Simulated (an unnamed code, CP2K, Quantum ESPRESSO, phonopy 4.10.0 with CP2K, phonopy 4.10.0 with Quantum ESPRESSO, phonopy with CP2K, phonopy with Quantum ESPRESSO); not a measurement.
# ScBr3 (Pm-3m): what a setting does to phonons from forces

Aim: how the phonons of ScBr3 (Pm-3m) from displaced cells move with one setting.

Program: Quantum ESPRESSO 7.5. Level of theory: DFT LDA, scalar-relativistic, plane waves, JTH PAW pseudopotentials (first level). Results are calculated unless marked as measured.

The structure was built from a prototype and need not be the compound's stable phase.

## (1) Starting point

Symmetry: Pm-3m, No. 221, cubic system. Conventional cell: a = 5.248 Å, b = 5.248 Å, c = 5.248 Å, α = 90.00°, β = 90.00°, γ = 90.00°. Sc has 6 Br at 2.62 Å nearest. Br has 2 Sc at 2.62 Å nearest. Farther neighbours and most contacts between anions are not listed.

## (2) A probe with smearing

A cheap run with smearing and empty bands tells whether the crystal has a gap, which sets the smearing width and the k meshes later on.

This step: DFT LDA, scalar-relativistic, plane waves, PAW; PAW set soft_1 (unnamed code).

File input.yaml:

```yaml
crystal:
  lattice:
    - [5.2477, 0.0, 0.0]
    - [0.0, 5.2477, 0.0]
    - [0.0, 0.0, 5.2477]
  atoms:
    - { symbol: Sc, position: [0.0, 0.0, 0.0] }
    - { symbol: Br, position: [0.5, 0.0, 0.0] }
    - { symbol: Br, position: [0.0, 0.5, 0.0] }
    - { symbol: Br, position: [0.0, 0.0, 0.5] }
kpoints:
  mp_grid: { grid: [4, 4, 4] }
hamiltonian:
  xc: lda
  pseudopotentials: { kind: paw, paw: { folder: soft_1 }, xc_functional: pbe }
scf:
  occupations: { method: gaussian, width: 0.1 }
output:
  forces: true
  stress: true
  eigenvalues: true
```

Started as:

```
dft run input.yaml --threads 2 --pin off --max-ram 5120MiB --backend cpu --events-out ev --progress --plain --runs-dir out
```

Numbers of over 12 decimals in the logs are rounded to 6 here.

What it wrote:

```text
Engine: dft, aarch64-unknown-linux-gnu
Pseudopotentials: kind: paw
Pseudopotential: Sc, paw, valence charge 11, recommended cutoff 420 eV (normal), soft_1/Sc.paw
Pseudopotential: Br, paw, valence charge 7, recommended cutoff 420 eV (normal), soft_1/Br.paw
Functional definition: SPW92
  exchange = slater_x
  correlation = pw_c
Crystal: 4 atoms, lattice volume = 144.513 Å³
Basis set: ecut = 420 eV, 2801 PW (Γ)
Bands: 20, of which v1, the nominal top of the filled ones, is band 16 counted from 1 (15 counted from 0)
Symmetry: 48 space group operations
Space group: Pm-3m (ITA 221), of the structure as read, at distance tolerance 5.2e-5 Å
k-points: 10 of 64
Non-local potential: Sc, projectors of the file, l = 0: 3, l = 1: 2, l = 2: 3, l = 3: 1
Non-local potential: Br, projectors of the file, l = 0: 2, l = 1: 2, l = 2: 2
PAW form: soft (Blöchl's): semilocal exchange-correlation on the pseudo side does not see the compensation charge
[...]
E_smearing   = -0.000000  (= −TS)
  E_closure    = 0.000000  (closes the sum)
  Σ components = -10176.737683   (vs F -10176.737683, Δ=0.00e0)
--- Forces (eV/Å), atoms counted from 1 ---
  atom   1  Sc    -0.00000000     0.00000000     0.00000000
  atom   2  Br    -0.00000000     0.00000000    -0.00000000
  atom   3  Br     0.00000000     0.00000000    -0.00000000
  atom   4  Br     0.00000000     0.00000000     0.00000000
  max |Σ_I F_I| component: 2.97e-30 eV/Å
--- Stress (GPa, compression-positive) ---
       -1.833981       0.000000       0.000000
        0.000000      -1.833981       0.000000
        0.000000       0.000000      -1.833981
  P = ⅓ Tr σ = -1.8340 GPa (-18.340 kbar)
--- Band table (eV; the first three rows and the last of 10) ---
  k-point 0: bands = [... 12 lower, 0.2430, 0.4943, 0.4943, 0.4943, 2.8715, 2.8715, 2.8715, 3.7319]
  k-point 1: bands = [... 12 lower, -0.1172, 0.1522, 0.4104, 0.4104, 2.8821, 3.4444, 3.4444, 3.7333]
  k-point 2: bands = [... 12 lower, -0.5143, 0.0656, 0.4043, 0.4043, 2.8928, 3.7348, 3.9549, 3.9549]
  k-point 9: bands = [... 12 lower, -1.6071, 1.0824, 1.0824, 1.0824, 4.3236, 4.3236, 4.3236, 6.7499]
[key lines of the parts left out:]
SCF converged after 11 iterations
Free energy (F): -10176.737683 eV
Fermi energy:    1.978460 eV
```

It took 1.2 s on 2 threads of Arm Neoverse V1, shared host; peak memory 0.34 GiB; 2.3 s of CPU time.

Numbers from this step:

```
pressure          : -1.834 GPa
gap on the k-mesh : 1.789 eV
volume per atom   : 36.13 Å³
```

A gap of 1.8 eV opens on this mesh, so the crystal is taken as an insulator; the start stands at -1.8 GPa.

## (3) Relaxing the cell, Quantum ESPRESSO LDA

A level has its own equilibrium cell, which is sought here; levels that aren't relaxed below take the first one's cell. Plane waves with JTH PAW potentials: the basis doesn't move with the atoms and converges with the cutoff.

This step: DFT LDA, scalar-relativistic, plane waves, JTH PAW pseudopotentials (Quantum ESPRESSO 7.5).

File relax.py:

```python
import os
import numpy as np
from ase.io import read, write
from ase.calculators.espresso import Espresso, EspressoProfile
from ase.constraints import FixSymmetry
from ase.optimize import BFGS
from ase.filters import FrechetCellFilter

def calculator(label):
    return Espresso(profile=EspressoProfile(command='mpirun -n 2 pw.x -nk 2', pseudo_dir=os.path.abspath('pseudo')), directory=label,
                    pseudopotentials={'Sc': 'Sc.upf', 'Br': 'Br.upf'}, kpts=(4, 4, 4),
                    input_data=dict(ecutwfc=54.0, ecutrho=270.0, occupations='smearing', smearing='gaussian', degauss=0.002, conv_thr=1e-10,
                                    mixing_beta=0.7, electron_maxstep=200, tprnfor=True, tstress=True))

atoms = read('POSCAR')
atoms.set_constraint(FixSymmetry(atoms, symprec=1e-3))
atoms.calc = calculator('relax')
opt = BFGS(FrechetCellFilter(atoms), trajectory='relax.traj')
if not opt.run(fmax=0.002, steps=80):
    raise RuntimeError('relaxation not converged')
print('cell', atoms.cell.cellpar().round(4), 'volume per atom', round(atoms.get_volume() / len(atoms), 4))
```

File POSCAR:

```
Sc Br
 1.0000000000000000
     5.2477000000000000    0.0000000000000000    0.0000000000000000
     0.0000000000000000    5.2477000000000000    0.0000000000000000
     0.0000000000000000    0.0000000000000000    5.2477000000000000
 Sc  Br 
   1   3
Direct
  0.0000000000000000  0.0000000000000000  0.0000000000000000
  0.5000000000000000  0.0000000000000000  0.0000000000000000
  0.0000000000000000  0.5000000000000000  0.0000000000000000
  0.0000000000000000  0.0000000000000000  0.5000000000000000
```

Started as:

```
python relax.py
```

What it wrote:

```text
[clock times left out]
Step          Energy          fmax
BFGS:    0   -10162.763813        0.407677
BFGS:    1   -10162.770610        0.373996
BFGS:    2   -10162.804690        0.027153
BFGS:    3   -10162.804898        0.001610
cell [ 5.1617  5.1617  5.1617 90.     90.     90.    ] volume per atom 34.3804
```

Step by step:

```csv
step,energy less that of the first step (eV),volume (Å³)
1,0.0000,144.51
2,-0.0068,143.88
3,-0.0409,137.07
4,-0.0411,137.52
```

```csv
"conventional cell, symmetrised",before,after,change
a (Å),5.248,5.162,-1.6 %
b (Å),5.248,5.162,-1.6 %
c (Å),5.248,5.162,-1.6 %
volume (Å³/atom),36.13,34.38,-4.8 %
```

The relaxed structure:

```
CELL_PARAMETERS angstrom
5.16167 0.00000 0.00000
0.00000 5.16167 0.00000
0.00000 0.00000 5.16167
ATOMIC_POSITIONS crystal
Sc 0.00000 0.00000 0.00000
Br 0.50000 0.00000 0.00000
Br 0.00000 0.50000 0.00000
Br 0.00000 0.00000 0.50000
```

Worked out from the results:

```
volume per atom : 34.38 Å³
```

The cutoff is raised for this step, since the stress converges more slowly than the forces and a low one would shrink the cell.

## (4) Forces on displaced atoms, Quantum ESPRESSO LDA (own cell)

At the zone centre all cells move alike, so single atoms of the unit cell are moved, by 0.02 Å along the few directions that symmetry leaves unlike. A plane-wave run of another program serves as the yardstick of the series.

File forces.py:

```python
import os
import numpy as np
from ase.io import read, write
from ase.calculators.espresso import Espresso, EspressoProfile
from glob import glob

def calculator(label):
    return Espresso(profile=EspressoProfile(command='mpirun -n 2 pw.x -nk 2', pseudo_dir=os.path.abspath('pseudo')), directory=label,
                    pseudopotentials={'Sc': 'Sc.upf', 'Br': 'Br.upf'}, kpts=(4, 4, 4),
                    input_data=dict(ecutwfc=40.0, ecutrho=200.0, occupations='smearing', smearing='gaussian', degauss=0.002, conv_thr=1e-10,
                                    mixing_beta=0.7, electron_maxstep=200, tprnfor=True, tstress=False))

forces = []
for name in sorted(glob('POSCAR-*')):
    atoms = read(name, format='vasp')
    atoms.calc = calculator(name.replace('POSCAR', 'disp'))
    forces.append(atoms.get_forces())
    print(name, 'energy', round(atoms.get_potential_energy(), 6), 'eV  largest force', round(float(abs(forces[-1]).max()), 5), 'eV/A', flush=True)
np.save('forces.npy', np.array(forces))
```

File POSCAR:

```
Sc Br
 1.0000000000000000
     5.1616729000000001    0.0000000000000000    0.0000000000000000
     0.0000000000000000    5.1616729000000001    0.0000000000000000
     0.0000000000000000    0.0000000000000000    5.1616729000000001
 Sc  Br 
   1   3
Direct
  0.0000000000000000  0.0000000000000000  0.0000000000000000
  0.5000000000000000  0.0000000000000000  0.0000000000000000
  0.0000000000000000  0.5000000000000000  0.0000000000000000
  0.0000000000000000  0.0000000000000000  0.5000000000000000
```

File displace.py:

```python
import phonopy
from phonopy.interface.calculator import read_crystal_structure, write_supercells_with_displacements

cell, info = read_crystal_structure('POSCAR', interface_mode='vasp')
ph = phonopy.Phonopy(cell, supercell_matrix=[1, 1, 1], primitive_matrix='P')
ph.generate_displacements(distance=0.02)
write_supercells_with_displacements('vasp', ph.supercell, ph.supercells_with_displacements)
ph.save('phonopy_disp.yaml')
print(len(ph.supercells_with_displacements), 'displaced supercells of', len(ph.supercell), 'atoms')
```

Started as:

```
python displace.py
python forces.py
```

What it wrote:

```text
POSCAR-001 energy -10162.801408 eV  largest force 0.07207 eV/A
POSCAR-002 energy -10162.801156 eV  largest force 0.09278 eV/A
```

The largest force components lie between 0.072 and 0.093 eV/Å. The forces are taken at 40 Ry, well under the cutoff of the relaxation, so they carry a larger basis error.

## (5) From forces to phonons, Quantum ESPRESSO LDA (own cell)

Forces over shifts give the constants, symmetry fills in the rest, and the drift of the forces is removed so that the acoustic modes vanish at Γ.

File phonons.py:

```python
import numpy as np
import phonopy

ph = phonopy.load('phonopy_disp.yaml', produce_fc=False, is_nac=False)
f = np.load('forces.npy')
ph.forces = f - f.mean(axis=1, keepdims=True)
ph.produce_force_constants()
ph.symmetrize_force_constants()
ph.run_qpoints([[0, 0, 0]])
print('THz', np.round(ph.qpoints.frequencies[0], 3))
ph.set_irreps([0, 0, 0], degeneracy_tolerance=0.05)
ph.show_irreps()
```

Started as:

```
python phonons.py
```

What it wrote:

```text
THz [-0.    -0.     0.     1.254  1.254  1.254  1.523  1.523  1.523  5.77
  5.77   5.77 ]

-------------------------------
  Irreducible representations
-------------------------------
q-point: [0. 0. 0.]
Point group: m-3m
Point group at q-point: m-3m

Original rotation matrices:

     1         2         3         4         5         6
 --------  --------  --------  --------  --------  --------
  1  0  0  -1  0  0   0 -1  0   0  1  0  -1  0  0   1  0  0
  0  1  0   0 -1  0   1  0  0  -1  0  0   0 -1  0   0  1  0
  0  0  1   0  0 -1   0  0  1   0  0 -1   0  0  1   0  0 -1

     7         8         9        10        11        12
 --------  --------  --------  --------  --------  --------
  0  1  0   0 -1  0   1  0  0  -1  0  0   0 -1  0   0  1  0
 -1  0  0   1  0  0   0 -1  0   0  1  0  -1  0  0   1  0  0
  0  0  1   0  0 -1   0  0 -1   0  0  1   0  0 -1   0  0  1

    13        14        15        16        17        18
 --------  --------  --------  --------  --------  --------
 -1  0  0   1  0  0   0  1  0   0 -1  0   0  0  1   0  0 -1
  0  1  0   0 -1  0   1  0  0  -1  0  0   1  0  0  -1  0  0
  0  0 -1   0  0  1   0  0 -1   0  0  1   0  1  0   0 -1  0

    19        20        21        22        23        24
 --------  --------  --------  --------  --------  --------
  0  0  1   0  0 -1   0  0  1   0  0 -1   0  0  1   0  0 -1
  0 -1  0   0  1  0  -1  0  0   1  0  0   0  1  0   0 -1  0
  1  0  0  -1  0  0   0 -1  0   0  1  0  -1  0  0   1  0  0

    25        26        27        28        29        30
 --------  --------  --------  --------  --------  --------
  0  0 -1   0  0  1   0  0 -1   0  0  1   0  0 -1   0  0  1
  1  0  0  -1  0  0   0 -1  0   0  1  0  -1  0  0   1  0  0
  0 -1  0   0  1  0  -1  0  0   1  0  0   0  1  0   0 -1  0

    31        32        33        34        35        36
 --------  --------  --------  --------  --------  --------
  0  0 -1   0  0  1   0  1  0   0 -1  0   1  0  0  -1  0  0
[...]
37        38        39        40        41        42
 --------  --------  --------  --------  --------  --------
[...]
43        44        45        46        47        48
 --------  --------  --------  --------  --------  --------
[...]
Transformation matrix:

 1.000  0.000  0.000
 0.000  1.000  0.000
 0.000  0.000  1.000

Rotation matrices after transformation matrix:

     E         i        C4        S4       C4^2       sgh
 --------  --------  --------  --------  --------  --------
[...]
C4        S4       C4^2       sgh       C2        sgd
 --------  --------  --------  --------  --------  --------
[...]
C4^2       sgh       C2        sgd       C3        S6
 --------  --------  --------  --------  --------  --------
[...]
C2        sgd       C3        S6        C4        S4
 --------  --------  --------  --------  --------  --------
[...]
C3        S6        C2        sgd       C3        S6
 --------  --------  --------  --------  --------  --------
[...]
C4        S4        C3        S6        C4        S4
 --------  --------  --------  --------  --------  --------
[...]
0  1  0   0 -1  0   0  0  1   0  0 -1   0  0  1   0  0 -1
  1  0  0  -1  0  0   1  0  0  -1  0  0   0 -1  0   0  1  0

    C3        S6        C2        sgd       C3        S6
 --------  --------  --------  --------  --------  --------
  0 -1  0   0  1  0  -1  0  0   1  0  0   0 -1  0   0  1  0
  0  0  1   0  0 -1   0  0  1   0  0 -1   0  0 -1   0  0  1
 -1  0  0   1  0  0   0  1  0   0 -1  0   1  0  0  -1  0  0

    C2        sgd       C3        S6        C4        S4
 --------  --------  --------  --------  --------  --------
 -1  0  0   1  0  0   0  1  0   0 -1  0   1  0  0  -1  0  0
  0  0 -1   0  0  1   0  0 -1   0  0  1   0  0 -1   0  0  1
  0 -1  0   0  1  0  -1  0  0   1  0  0   0  1  0   0 -1  0

Character table:

  1 (  -0.000): T1u
    ( 3,   0.0) ( 3, 180.0) ( 1,   0.0) ( 1, 180.0) ( 1, 180.0) ( 1,   0.0)
    ( 1,   0.0) ( 1, 180.0) ( 1, 180.0) ( 1,   0.0) ( 1, 180.0) ( 1,   0.0)
    ( 1, 180.0) ( 1,   0.0) ( 1, 180.0) ( 1,   0.0) ( 0,   0.0) ( 0,   0.0)
    ( 1, 180.0) ( 1,   0.0) ( 0,   0.0) ( 0,   0.0) ( 1,   0.0) ( 1, 180.0)
    ( 0,   0.0) ( 0,   0.0) ( 1, 180.0) ( 1,   0.0) ( 0,   0.0) ( 0,   0.0)
    ( 1,   0.0) ( 1, 180.0) ( 0,   0.0) ( 0,   0.0) ( 1,   0.0) ( 1, 180.0)
    ( 0,   0.0) ( 0,   0.0) ( 1, 180.0) ( 1,   0.0) ( 0,   0.0) ( 0,   0.0)
    ( 1, 180.0) ( 1,   0.0) ( 0,   0.0) ( 0,   0.0) ( 1,   0.0) ( 1, 180.0)

  4 (   1.254): T2u
    ( 3,   0.0) ( 3, 180.0) ( 1, 180.0) ( 1,   0.0) ( 1, 180.0) ( 1,   0.0)
    ( 1, 180.0) ( 1,   0.0) ( 1, 180.0) ( 1,   0.0) ( 1,   0.0) ( 1, 180.0)
    ( 1, 180.0) ( 1,   0.0) ( 1,   0.0) ( 1, 180.0) ( 0,   0.0) ( 0,   0.0)
    ( 1,   0.0) ( 1, 180.0) ( 0,   0.0) ( 0,   0.0) ( 1, 180.0) ( 1,   0.0)
    ( 0,   0.0) ( 0,   0.0) ( 1,   0.0) ( 1, 180.0) ( 0,   0.0) ( 0,   0.0)
    ( 1, 180.0) ( 1,   0.0) ( 0,   0.0) ( 0,   0.0) ( 1, 180.0) ( 1,   0.0)
    ( 0,   0.0) ( 0,   0.0) ( 1,   0.0) ( 1, 180.0) ( 0,   0.0) ( 0,   0.0)
    ( 1,   0.0) ( 1, 180.0) ( 0,   0.0) ( 0,   0.0) ( 1, 180.0) ( 1,   0.0)

  7 (   1.523): T1u
[...]
10 (   5.770): T1u
    ( 3,   0.0) ( 3, 180.0) ( 1,   0.0) ( 1, 180.0) ( 1, 180.0) ( 1,   0.0)
    ( 1,   0.0) ( 1, 180.0) ( 1, 180.0) ( 1,   0.0) ( 1, 180.0) ( 1,   0.0)
    ( 1, 180.0) ( 1,   0.0) ( 1, 180.0) ( 1,   0.0) ( 0,   0.0) ( 0,   0.0)
    ( 1, 180.0) ( 1,   0.0) ( 0,   0.0) ( 0,   0.0) ( 1,   0.0) ( 1, 180.0)
    ( 0,   0.0) ( 0,   0.0) ( 1, 180.0) ( 1,   0.0) ( 0,   0.0) ( 0,   0.0)
    ( 1,   0.0) ( 1, 180.0) ( 0,   0.0) ( 0,   0.0) ( 1,   0.0) ( 1, 180.0)
    ( 0,   0.0) ( 0,   0.0) ( 1, 180.0) ( 1,   0.0) ( 0,   0.0) ( 0,   0.0)
    ( 1, 180.0) ( 1,   0.0) ( 0,   0.0) ( 0,   0.0) ( 1,   0.0) ( 1, 180.0)
```

Numbers from this step:

| Item | Value |
| --- | --- |
| highest optical zone-centre mode (no LO-TO term) | 192.5 cm⁻¹ |
| lowest optical zone-centre mode | 41.81 cm⁻¹ |

No LO-TO term; unit eigenvectors of the mass-weighted matrix. Modes at Γ, with each element's share of the kinetic energy:

```csv
mode,frequency (cm⁻¹),symmetry,Sc %,Br %
1,0.0,T1u,16,84
2,0.0,T1u,16,84
3,0.0,T1u,16,84
4,41.8,T2u,0,100
5,41.8,T2u,0,100
6,41.8,T2u,0,100
7,50.8,T1u,49,51
8,50.8,T1u,49,51
9,50.8,T1u,49,51
10,192.5,T1u,35,65
11,192.5,T1u,35,65
12,192.5,T1u,35,65
```

Displacements in mode 4 (41.8 cm⁻¹), the largest set to 1:
```
Sc1  0.00  0.00  0.00
Br2  0.00  0.19 -1.00
Br3 -0.04  0.00  1.00
Br4  0.04 -0.19  0.00
```

Displacements in mode 12 (192.5 cm⁻¹), the largest set to 1:
```
Sc1  0.00  0.14 -1.00
Br2  0.00  0.03 -0.21
Br3  0.00 -0.14 -0.21
Br4  0.00  0.03  0.97
```

The lowest optical mode at Γ lies at 42 cm⁻¹.

## (6) Displaced cells, shift 0.02 Å

A small shift can drown in the noise of the forces and a large one picks up anharmonic terms, so the shift is scanned. Gaussian orbitals (DZVP-MOLOPT-SR-GTH) carry the states and a plane-wave grid the density; both limit the forces.

This step: DFT LDA, Gaussian and plane waves, DZVP-MOLOPT-SR-GTH basis, GTH pseudopotentials (CP2K 2026.2).

File forces.py:

```python
import os
import numpy as np
from ase.io import read, write
from ase.units import Rydberg
from ase.calculators.cp2k import CP2K
from glob import glob

INP = '''&FORCE_EVAL
 &DFT
  &XC
   &XC_FUNCTIONAL PADE
   &END
  &END
  &MGRID
   REL_CUTOFF 60
  &END
  &QS
   EPS_DEFAULT 1E-12
  &END
  &KPOINTS
   SCHEME MONKHORST-PACK 6 6 6
   GAMMA_CENTERED T
  &END
  &SCF
   EPS_SCF 2E-8
   SCF_GUESS ATOMIC
   ADDED_MOS 8
   &DIAGONALIZATION
   &END
   &MIXING
    METHOD BROYDEN_MIXING
    ALPHA 0.2
    NBUFFER 10
   &END
   &SMEAR
    METHOD FERMI_DIRAC
    ELECTRONIC_TEMPERATURE 300
   &END
  &END
 &END
&END'''

def calculator(label):
    return CP2K(command='mpirun -n 2 cp2k.psmp -s', label=label, xc=None, basis_set='DZVP-MOLOPT-SR-GTH', basis_set_file='BASIS_MOLOPT',
                potential_file='GTH_POTENTIALS', pseudo_potential='GTH-PADE', cutoff=800 * Rydberg, max_scf=200,
                stress_tensor=False, print_level='MEDIUM', inp=INP)

forces = []
for name in sorted(glob('POSCAR-*')):
    atoms = read(name, format='vasp')
    atoms.calc = calculator(name.replace('POSCAR', 'disp'))
    forces.append(atoms.get_forces())
    print(name, 'energy', round(atoms.get_potential_energy(), 6), 'eV  largest force', round(float(abs(forces[-1]).max()), 5), 'eV/A', flush=True)
    atoms.calc.close()
np.save('forces.npy', np.array(forces))
```

POSCAR is that of step 4.

displace.py is that of step 4.

Started as:

```
python displace.py
python forces.py
```

What it wrote:

```text
POSCAR-001 energy -2374.513383 eV  largest force 0.073 eV/A
POSCAR-002 energy -2374.513141 eV  largest force 0.09659 eV/A
```

The largest force components lie between 0.073 and 0.097 eV/Å.

## (7) Force constants by phonopy, shift 0.02 Å

phonons.py is that of step 5.

Started as:

```
python phonons.py
```

What it wrote:

```text
THz [-0.    -0.     0.     1.489  1.489  1.489  2.046  2.046  2.046  5.877
  5.877  5.877]

-------------------------------
  Irreducible representations
-------------------------------
q-point: [0. 0. 0.]
Point group: m-3m
Point group at q-point: m-3m

Original rotation matrices:

     1         2         3         4         5         6
 --------  --------  --------  --------  --------  --------
  1  0  0  -1  0  0   0 -1  0   0  1  0  -1  0  0   1  0  0
  0  1  0   0 -1  0   1  0  0  -1  0  0   0 -1  0   0  1  0
  0  0  1   0  0 -1   0  0  1   0  0 -1   0  0  1   0  0 -1

     7         8         9        10        11        12
 --------  --------  --------  --------  --------  --------
[...]
13        14        15        16        17        18
 --------  --------  --------  --------  --------  --------
[...]
37        38        39        40        41        42
[...]
43        44        45        46        47        48
[...]
Transformation matrix:

 1.000  0.000  0.000
 0.000  1.000  0.000
 0.000  0.000  1.000
[...]
C4^2       sgh       C2        sgd       C3        S6
[...]
C2        sgd       C3        S6        C4        S4
[...]
C3        S6        C2        sgd       C3        S6
[...]
C4        S4        C3        S6        C4        S4
[...]
C3        S6        C2        sgd       C3        S6
 --------  --------  --------  --------  --------  --------
[...]
C2        sgd       C3        S6        C4        S4
 --------  --------  --------  --------  --------  --------
[...]
0  0 -1   0  0  1   0  0 -1   0  0  1   0  0 -1   0  0  1
  0 -1  0   0  1  0  -1  0  0   1  0  0   0  1  0   0 -1  0

Character table:

  1 (  -0.000): T1u
    ( 3,   0.0) ( 3, 180.0) ( 1,   0.0) ( 1, 180.0) ( 1, 180.0) ( 1,   0.0)
    ( 1,   0.0) ( 1, 180.0) ( 1, 180.0) ( 1,   0.0) ( 1, 180.0) ( 1,   0.0)
    ( 1, 180.0) ( 1,   0.0) ( 1, 180.0) ( 1,   0.0) ( 0,   0.0) ( 0,   0.0)
[...]
4 (   1.489): T2u
[...]
7 (   2.046): T1u
[...]
10 (   5.877): T1u
[...]
( 0,   0.0) ( 0,   0.0) ( 1, 180.0) ( 1,   0.0) ( 0,   0.0) ( 0,   0.0)
    ( 1, 180.0) ( 1,   0.0) ( 0,   0.0) ( 0,   0.0) ( 1,   0.0) ( 1, 180.0)
```

The highest optical mode goes from 192 cm⁻¹ in the first run to 196 cm⁻¹ in the same cell.

[end of part 1 of 3]

[Host names and launcher messages were left out of these logs when they were recorded.]

[Logs are printed without paths, hosts, clocks, repeated set-up lines and the standing remarks that a program may print on its own settings, such as how far it seeks lower states.]

[Hosts, paths, dates, database ids (printed as entryN), source tags and the programs' standing remarks are cut or masked in the printed files.]
